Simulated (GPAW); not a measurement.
An input for GPAW 26.7.0 (InAs (honeycomb monolayer)):

```python
import json
import numpy as np
from gpaw.mpi import world
from gpaw.response.g0w0 import G0W0

gw = G0W0('full.gpw',
    filename='gw',
    kpts=[0],
    bands=(7, 11),
    ecut=80.0,
    truncation='2D',
    integrate_gamma='sphere',
    q0_correction=True,
    frequencies={'type': 'nonlinear', 'domega0': 0.15, 'omega2': 15.0},
    eta=0.1,
    nblocksmax=True,
    ecut_extrapolation=True)
gw.calculate()
res = {mode: {k: v for k, v in r.items() if k != 'sigma_eskwn'}
       for mode, r in gw.all_results.items()}

if world.rank == 0:
    with open('result.json', 'w') as f:
        json.dump(res, f, default=lambda x: x.tolist())
```

```sh
mpirun -n 4 gpaw python run.py
```

The stored states that it reads are on a 6×6×1 mesh. The cell holds 2 atoms: 1 In and 1 As. Its edges and angles: a = 4.350 Å, b = 4.350 Å, c = 11.400 Å, α = 90.0°, β = 90.0°, γ = 120.0°. Vacuum lies along c.

Estimate wall time and host memory on 4 MPI ranks of Arm Neoverse V1, shared host.

It took 4.3 min; on shared hardware allow 2.2 min to 8.7 min. Peak host memory was 3.0 GiB.

The screening grows as filled bands × empty bands × pairs of k points, times the square of the screening basis for the matrix.

[Paths, hosts, dates, memory and timing lines, banners, echoed tables and standing remarks are left out of the program output.]

[Logs are printed without paths, hosts, clocks, repeated set-up lines and the standing remarks that a program may print on its own settings, such as how far it seeks lower states.]

[Runs of the session that timed out or met a known fault of the program may be left out.]

[Hosts, paths, dates, database ids (printed as entryN), source tags and the programs' standing remarks are cut or masked in the printed files.]
